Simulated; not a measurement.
# Ni/hBN/Cu: predicting the conductance of a thicker barrier

How it was computed: unnamed code, plane waves with PAW datasets, PBE. Interfaces are relaxed in a short slab (with D3(BJ) where the barrier is layered), set between ideal electrode layers that go on as semi-infinite leads, and the zero-bias conductance G at 300 K comes from T(E) on a typed mesh. The error is the largest of the program's estimates from energy step, mesh, the leads' potential steps and neutrality; its separate bound for narrow resonances between the energies solved isn't counted and can be far larger. The lower electrode is Ni (fcc 111), the upper Cu (fcc 111) and the barrier hBN (sheets), on a net of side 2.489 Å; d is the distance between the electrodes' last planes. The runs are spin-polarised, with magnetic electrodes parallel.

What is known so far:

| planes in the barrier | d (Å) | G (S/m²) | error (%) | lead step (meV) |
| --- | --- | --- | --- | --- |
| 1 | 6.38 | 4.88e13 | 6 | 23 |
| 3 | 12.89 | 9.15e10 | 6 | 23 |
| 5 | 19.40 | 1.98e8 | 8 | 23 |

Q: A further run has 7 planes, d = 25.91 Å. Fit G ∝ exp(−βd) to the rows shown and predict its conductance.

Working: Take y = ln G: 31.52, 25.24 and 19.11. The means are d = 12.89 Å and y = 25.29; Σ(Δd Δy) = −80.81 and Σ(Δd)² = 84.76, so the slope is −0.953 Å⁻¹ (β = 0.953 Å⁻¹). At d = 25.91 Å, y = 25.29 − 0.953 × 13.02 = 12.87, or G = 3.90e5 S/m².

Check: The run gave 4.72e5 S/m², with an error estimate of 11 % and a lead step of 23 meV. The prediction is 0.827 times that, too low by 17 %. That lies within the runs' own error estimates, carried through the fit.

**Limits.** The interfaces are ideal, one cell wide, strained to a common net and relaxed from one registry with their symmetry kept. PBE's gaps are too small, so true decay constants are likely larger where the Fermi level lies deep in a gap. No spin-orbit coupling, phonons, disorder or image charges enter. The rows shown are chosen by tests on error estimates (under 100 to 120 %), lead steps (under 150 meV, though the program warns over 25), intact interfaces and, for fits, a steady trend in the rows shown; the data set holds 414 series of this kind, and not all pass.

Wall times in the study that this comes from, which may hold more runs than are used here (cutoff 420 eV), all on 4 threads of Arm Neoverse V1, shared host:

| run | level | formula | atoms | k-mesh | wall time |
| --- | --- | --- | --- | --- | --- |
| cell relaxation | PBE+D3(BJ), spin-polarised | Ni | 3 | 18×18×5 | 30 s |
| cell relaxation | PBE+D3(BJ) | Cu | 3 | 18×18×5 | 17 s |
| relaxation of atoms | PBE+D3(BJ), spin-polarised | Cu4Ni4B3N3 | 14 | 12×12×1 | 3.3 min |
| SCF and transmission | PBE, spin-polarised | Cu8Ni10BN | 20 | 12×12×1 | 6.7 min |
| SCF and transmission | PBE, spin-polarised | Cu8Ni10B3N3 | 24 | 12×12×1 | 8.7 min |
| SCF and transmission | PBE, spin-polarised | Cu8Ni10B5N5 | 28 | 12×12×1 | 10 min |
| SCF and transmission | PBE, spin-polarised | Cu8Ni10B7N7 | 32 | 12×12×1 | 11 min |
